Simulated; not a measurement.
# Changing one interface of TaC/MoSe2/TaC, part 2 of 7

The clean TaC/MoSe2/TaC junction against two with a changed interface. Both electrodes are TaC rock salt(111); the barrier is MoSe2 3R layers (two layers in the relaxed core). In the first transport cell, after relaxation, the nearest pair of electrode and barrier is Ta–Se at 2.59 Å, along the normal, at the lower face and Ta–Se at 2.60 Å, along the normal, at the upper one. Added layers are forced onto the same net, whatever their own spacing. All share a net of side 3.3 Å, which strains the lower electrode by +4.2 % and the barrier by +0.0 %, against typed lattice constants near PBE's. The first steps treat the bulk electrodes alone.

PBE+D3(BJ) DFT, plane waves, PAW files (the session's first sound run).

So far: Set-up; Layer spacing of the electrode.

## 3. Relaxing the interfaces, 14 atoms

System of this step: TaC/MoSe2/TaC. The cell holds 14 atoms: 4 C, 4 Ta, 4 Se and 2 Mo. Its edges and angles: a = 3.300 Å, b = 3.300 Å, c = 39.140 Å, α = 90.0°, β = 90.0°, γ = 120.0°. Vacuum lies along c.

The starting distances are typed guesses, too rough for a quantity that is exponential in distance. A short slab in vacuum serves: only the barrier and the layers next to it are taken over, and later cells can add or drop layers in the barrier's middle. The dipole correction removes the field that unlike faces would set up across the vacuum. Dispersion is added because the sheets are held by van der Waals forces.

input.yaml

```yaml
crystal:
  lattice:
    - [3.3, 0.0, 0.0]
    - [-1.65, 2.8578838325, 0.0]
    - [0.0, 0.0, 39.1396443113]
  atoms:
    - { symbol: C, position: [0.0, 0.0, 0.2043963388] }
    - { symbol: Ta, position: [0.33333333, 0.66666667, 0.2364736941] }
    - { symbol: C, position: [0.66666667, 0.33333333, 0.2685510493] }
    - { symbol: Ta, position: [0.0, 0.0, 0.3006284045] }
    - { symbol: Se, position: [0.0, 0.0, 0.3747220773] }
    - { symbol: Mo, position: [0.66666667, 0.33333333, 0.4173898131] }
    - { symbol: Se, position: [0.0, 0.0, 0.4600575488] }
    - { symbol: Se, position: [0.66666667, 0.33333333, 0.5399424512] }
    - { symbol: Mo, position: [0.33333333, 0.66666667, 0.5826101869] }
    - { symbol: Se, position: [0.66666667, 0.33333333, 0.6252779227] }
    - { symbol: Ta, position: [0.66666667, 0.33333333, 0.6993715955] }
    - { symbol: C, position: [0.0, 0.0, 0.7314489507] }
    - { symbol: Ta, position: [0.33333333, 0.66666667, 0.7635263059] }
    - { symbol: C, position: [0.66666667, 0.33333333, 0.7956036612] }
kpoints:
  mp_grid: { grid: [8, 8, 1] }
scf:
  occupations: { method: fermi_dirac, width: 0.1 }
  max_iter: 150
hamiltonian:
  xc: pbe
  dispersion: d3bj
efield:
  axis: 3
  dipole_correction: true
relax:
  f_tol: 0.04
  max_steps: 60
output:
  forces: true
```

Run with:

```
dft run input.yaml --threads 4 --pin off --max-ram 10240MiB --backend cpu --events-out ev --progress --plain --runs-dir out
```

Numbers of over 12 decimals in the logs are rounded to 6 here.

What it wrote:

```text
[...]
Crystal: 14 atoms, lattice volume = 369.127 Å³
Basis set: ecut = 420 eV, 7319 PW (Γ), exchange–correlation on 48×48×540 points (8 copies of the dense FFT grid, shifted against one another)
Bands: 96, of which v1, the nominal top of the filled ones, is band 80 counted from 1 (79 counted from 0)
Symmetry: 6 space group operations
[...]
k-points: 10 of 64 (time reversal used)
[...]
SCF iter   1: F=—  HF=-72525.714230 eV  |F-HF|=—  |Δ(HF+E_count)|=         —  Δρ=1.04e-2  dr2=7.15e0  ethr=1.77e-3  p=0.001 e·Å  D=4.28e-4 V/Å  ΔV_dip=-0.02 eV  dr2_dipole=1.44e-3  V_vac-E_F(+/−)=6.70/6.71 eV  ⟨swp⟩=7.1  Hψ=4199  notcnv=0
efield: sawtooth ramp at fractional position 0.9500 (placed from the atoms, in the widest stretch of the axis that holds none; the zero of the levels goes with the place), width 0.1000; the density the first Hamiltonian is built on has a dipole p = 0.001 e·Å; the dipole correction subtracts the counter field D = 4.28e-4 V/Å, which shifts the + side's vacuum level by -0.02 eV against the − side's; the planar-averaged density in the ramp window peaks in size at 3.5e-5 e/Å³
[...]
SCF iter   2: F=—  HF=-72525.424597 eV  |F-HF|=—  |Δ(HF+E_count)|=   2.90e-1  Δρ=5.13e-3  dr2=5.08e-1  ethr=1.77e-3  p=0.001 e·Å  D=4.65e-4 V/Å  ΔV_dip=-0.02 eV  dr2_dipole=1.76e-3  V_vac-E_F(+/−)=6.53/6.55 eV  ⟨swp⟩=2.0  Hψ=1244  notcnv=0  defer=6
[...]
SCF iter   9: F=-72525.374082 eV  HF=-72525.374084 eV  |F-HF|=1.63e-6  |Δ(HF+E_count)|=   5.93e-7  Δρ=1.69e-5  dr2=2.86e-6  ethr=2.50e-8  p=0.000 e·Å  D=2.21e-4 V/Å  ΔV_dip=-0.01 eV  dr2_dipole=2.31e-9  V_vac-E_F(+/−)=6.62/6.63 eV  ⟨swp⟩=4.0  Hψ=2730  notcnv=0
SCF 1 converged in 9 iterations: F = -72525.374082 eV  dr2 = 2.86e-6
[...]
relax step   1: F+E_penalty+E_count = -72525.37408226 eV  Δ(F+E_penalty+E_count) = +0.000e0 eV  max|allowed force component| = 3.453e0 eV/Å  Δτ_max = 0.0000 Å  (9 SCF iters, dr2 threshold 4.00e-5 eV, accepted)
[...]
SCF iter   1: F=—  HF=-72527.269540 eV  |F-HF|=—  |Δ(HF+E_count)|=         —  Δρ=1.85e-2  dr2=4.23e0  ethr=2.57e-3  p=0.000 e·Å  D=2.21e-4 V/Å  ΔV_dip=-0.01 eV  dr2_dipole=1.77e-4  V_vac-E_F(+/−)=6.65/6.65 eV  ⟨swp⟩=1.4  Hψ=3174  notcnv=0
efield: sawtooth ramp at fractional position 0.9500 (handed on by an earlier solve), width 0.1000; the density the first Hamiltonian is built on has a dipole p = 0.000 e·Å; the dipole correction subtracts the counter field D = 2.21e-4 V/Å, which shifts the + side's vacuum level by -0.01 eV against the − side's; the planar-averaged density in the ramp window peaks in size at 8.8e-6 e/Å³
[...]
SCF iter   2: F=—  HF=-72527.046130 eV  |F-HF|=—  |Δ(HF+E_count)|=   2.23e-1  Δρ=1.19e-2  dr2=7.25e-1  ethr=2.57e-3  p=0.002 e·Å  D=9.89e-4 V/Å  ΔV_dip=-0.04 eV  dr2_dipole=1.68e-3  V_vac-E_F(+/−)=6.40/6.44 eV  ⟨swp⟩=3.0  Hψ=1456  notcnv=0
[...]
SCF iter   7: F=-72526.901713 eV  HF=-72526.901726 eV  |F-HF|=1.32e-5  |Δ(HF+E_count)|=   1.06e-5  Δρ=3.42e-5  dr2=1.38e-5  ethr=6.25e-8  p=0.001 e·Å  D=6.80e-4 V/Å  ΔV_dip=-0.03 eV  dr2_dipole=4.36e-6  V_vac-E_F(+/−)=6.61/6.64 eV  ⟨swp⟩=3.2  Hψ=3476  notcnv=0
SCF 2 converged in 7 iterations: F = -72526.901713 eV  dr2 = 1.38e-5
relax step   2: F+E_penalty+E_count = -72526.90171304 eV  Δ(F+E_penalty+E_count) = -1.528e0 eV  max|allowed force component| = 1.721e0 eV/Å  Δτ_max = 0.1945 Å  (7 SCF iters, dr2 threshold 1.00e-4 eV, accepted)
[...]
SCF iter   7: F=-72527.672555 eV  HF=-72527.672561 eV  |F-HF|=6.09e-6  |Δ(HF+E_count)|=   1.59e-5  Δρ=3.82e-5  dr2=1.22e-5  ethr=4.72e-8  p=0.002 e·Å  D=1.12e-3 V/Å  ΔV_dip=-0.04 eV  dr2_dipole=2.51e-9  V_vac-E_F(+/−)=6.48/6.52 eV  ⟨swp⟩=4.1  Hψ=2853  notcnv=0
SCF 3 converged in 7 iterations: F = -72527.672555 eV  dr2 = 1.22e-5
relax step   3: F+E_penalty+E_count = -72527.67255488 eV  Δ(F+E_penalty+E_count) = -7.708e-1 eV  max|allowed force component| = 5.940e-1 eV/Å  Δτ_max = 0.1946 Å  (7 SCF iters, dr2 threshold 1.00e-4 eV, accepted)
[...]
relax step   4: F+E_penalty+E_count = -72527.78416143 eV  Δ(F+E_penalty+E_count) = -1.116e-1 eV  max|allowed force component| = 4.928e-1 eV/Å  Δτ_max = 0.1933 Å  (7 SCF iters, dr2 threshold 4.20e-5 eV, accepted)
[...]
relax step   5: F+E_penalty+E_count = -72527.83085777 eV  Δ(F+E_penalty+E_count) = -4.670e-2 eV  max|allowed force component| = 7.171e-2 eV/Å  Δτ_max = 0.1285 Å  (7 SCF iters, dr2 threshold 2.89e-5 eV, accepted)
[...]
relax step   6: F+E_penalty+E_count = -72527.85211514 eV  Δ(F+E_penalty+E_count) = -2.126e-2 eV  max|allowed force component| = 1.442e-1 eV/Å  Δτ_max = 0.1950 Å  (10 SCF iters, accepted)
[...]
relax step   7: F+E_penalty+E_count = -72527.85494724 eV  Δ(F+E_penalty+E_count) = -2.832e-3 eV  max|allowed force component| = 1.161e-1 eV/Å  Δτ_max = 0.0253 Å  (8 SCF iters, accepted)
[...]
relax step   8: F+E_penalty+E_count = -72527.85607781 eV  Δ(F+E_penalty+E_count) = -1.131e-3 eV  max|allowed force component| = 1.435e-2 eV/Å  Δτ_max = 0.0098 Å  (5 SCF iters, dr2 threshold 8.74e-6 eV, accepted)
[...]
SCF iter   4: F=-72527.856080 eV  HF=-72527.856080 eV  |F-HF|=2.47e-8  |Δ(HF+E_count)|=   1.69e-8  Δρ=1.36e-6  dr2=3.92e-8  ethr=6.25e-11  p=0.001 e·Å  D=6.89e-4 V/Å  ΔV_dip=-0.03 eV  dr2_dipole=8.96e-12  V_vac-E_F(+/−)=6.35/6.38 eV  ⟨swp⟩=5.0  Hψ=3218  notcnv=0
SCF 9 converged in 4 iterations: F = -72527.856080 eV  dr2 = 3.92e-8
relax step   9: F+E_penalty+E_count = -72527.85607971 eV  Δ(F+E_penalty+E_count) = -1.898e-6 eV  max|allowed force component| = 1.410e-2 eV/Å  Δτ_max = 0.0000 Å  (4 SCF iters, accepted)
SCF converged after 4 iterations
Free energy (F): -72527.856080 eV
[...]
Internal energy: -72527.659759 eV  (E = F + TS)
E sigma→0 (E₀):  -72527.757919 eV
Entropy (-TS):   -0.196321 eV (-14.023 meV/atom)
Fermi energy:    6.236941 eV
Dipole field:    D = 0.000686 V/Å  (p = 0.001400 e·Å, saw-weighted, corrected)
Work function:   Φ+ = 6.3552 eV   Φ− = 6.3821 eV
Levels:          The Fermi level and band energies are counted from a zero that moves with the ramp; work functions are not
[...]
--- Forces (eV/Å), atoms counted from 1 ---
  atom   1  C      0.00000000     0.00000000     0.00145850
  atom   2  Ta     0.00000000     0.00000000    -0.00059954
  atom   3  C      0.00000000    -0.00000000    -0.01408892
  atom   4  Ta     0.00000000     0.00000000     0.00674971
  atom   5  Se     0.00000000    -0.00000000     0.00420256
  atom   6  Mo    -0.00000000    -0.00000000     0.00024740
  atom   7  Se     0.00000000    -0.00000000    -0.00130376
  atom   8  Se     0.00000000    -0.00000000     0.00291463
  atom   9  Mo     0.00000000    -0.00000000     0.00121605
  atom  10  Se     0.00000000    -0.00000000    -0.00661892
  atom  11  Ta    -0.00000000    -0.00000000     0.00817216
  atom  12  C      0.00000000     0.00000000    -0.00464819
  atom  13  Ta     0.00000000    -0.00000000     0.00182213
  atom  14  C      0.00000000    -0.00000000     0.00057432
  max |Σ_I F_I| component: 9.81e-5 eV/Å
--- Relaxed structure (9 steps of the walk, 9 accepted, 0 SCFs on fresh bases) ---
  F+E_penalty+E_count = -72527.85607971 eV   max|allowed force component| = 1.410e-2 eV/Å
  atoms:
    - { symbol: C, position: [2.5428247528185546e-17, -3.4364046020000335e-17, 0.225405] }
    - { symbol: Ta, position: [0.333333, 0.666667, 0.246324] }
    - { symbol: C, position: [0.666667, 0.333333, 0.286514] }
    - { symbol: Ta, position: [1.534989373182314e-17, -3.4364046019997204e-17, 0.310156] }
    - { symbol: Se, position: [8.286385046818206e-18, -3.4364046019997185e-17, 0.376203] }
    - { symbol: Mo, position: [0.666667, 0.333333, 0.419473] }
    - { symbol: Se, position: [8.626951335604956e-18, -3.436404601999719e-17, 0.461927] }
    - { symbol: Se, position: [0.666667, 0.333333, 0.537612] }
    - { symbol: Mo, position: [0.333333, 0.666667, 0.580065] }
    - { symbol: Se, position: [0.666667, 0.333333, 0.623420] }
    - { symbol: Ta, position: [0.666667, 0.333333, 0.689905] }
    - { symbol: C, position: [-8.067620093903427e-18, -3.436404601999872e-17, 0.714301] }
    - { symbol: Ta, position: [0.333333, 0.666667, 0.753785] }
    - { symbol: C, position: [0.666667, 0.333333, 0.774910] }
```

The job ended after 75 s (4 threads of Arm Neoverse V1, shared host; peak memory 1.1 GiB; 4.9 min of CPU time).

Step by step:

| step | energy less that of the first step (eV) | largest force component (eV/Å) |
| --- | --- | --- |
| 1 | 0.0000 | 3.4527 |
| 2 | -1.5276 | 1.7205 |
| 3 | -2.2985 | 0.5940 |
| 4 | -2.4101 | 0.4928 |
| 5 | -2.4568 | 0.0717 |
| 6 | -2.4780 | 0.1442 |
| 7 | -2.4809 | 0.1161 |
| 8 | -2.4820 | 0.0144 |
| 9 | -2.4820 | 0.0141 |

The run keeps the 6 symmetry operations that it works with, so distortions that break them were not tested.

The atoms that moved most (Å):

| atom | dx | dy | dz | length |
| --- | --- | --- | --- | --- |
| C1 | 0.000 | 0.000 | 0.822 | 0.822 |
| C14 | 0.000 | 0.000 | -0.810 | 0.810 |
| C3 | 0.000 | 0.000 | 0.703 | 0.703 |
| C12 | 0.000 | 0.000 | -0.671 | 0.671 |
| Ta2 | 0.000 | 0.000 | 0.386 | 0.386 |
| Ta13 | 0.000 | 0.000 | -0.381 | 0.381 |
| Ta4 | 0.000 | 0.000 | 0.373 | 0.373 |
| Ta11 | 0.000 | 0.000 | -0.371 | 0.371 |

Numbers from this step:

```yaml
free_energy: -72527.8561 eV
fermi_energy: 6.237 eV
work_function_upper_face: 6.355 eV
work_function_lower_face: 6.382 eV
dipole_moment: 0.001400 e·Å
dipole_field: 6.86e-4 V/Å
```

The largest force component on a free atom ends at 0.014 eV/Å. The work functions of the outer faces are 6.38 and 6.36 eV.

(Part 2 of 7 ends here.)

[Logs are printed without paths, hosts, clocks, repeated set-up lines and the standing remarks that a program may print on its own settings, such as how far it seeks lower states.]

[Hosts, paths, dates, database ids (printed as entryN), source tags and the programs' standing remarks are cut or masked in the printed files.]
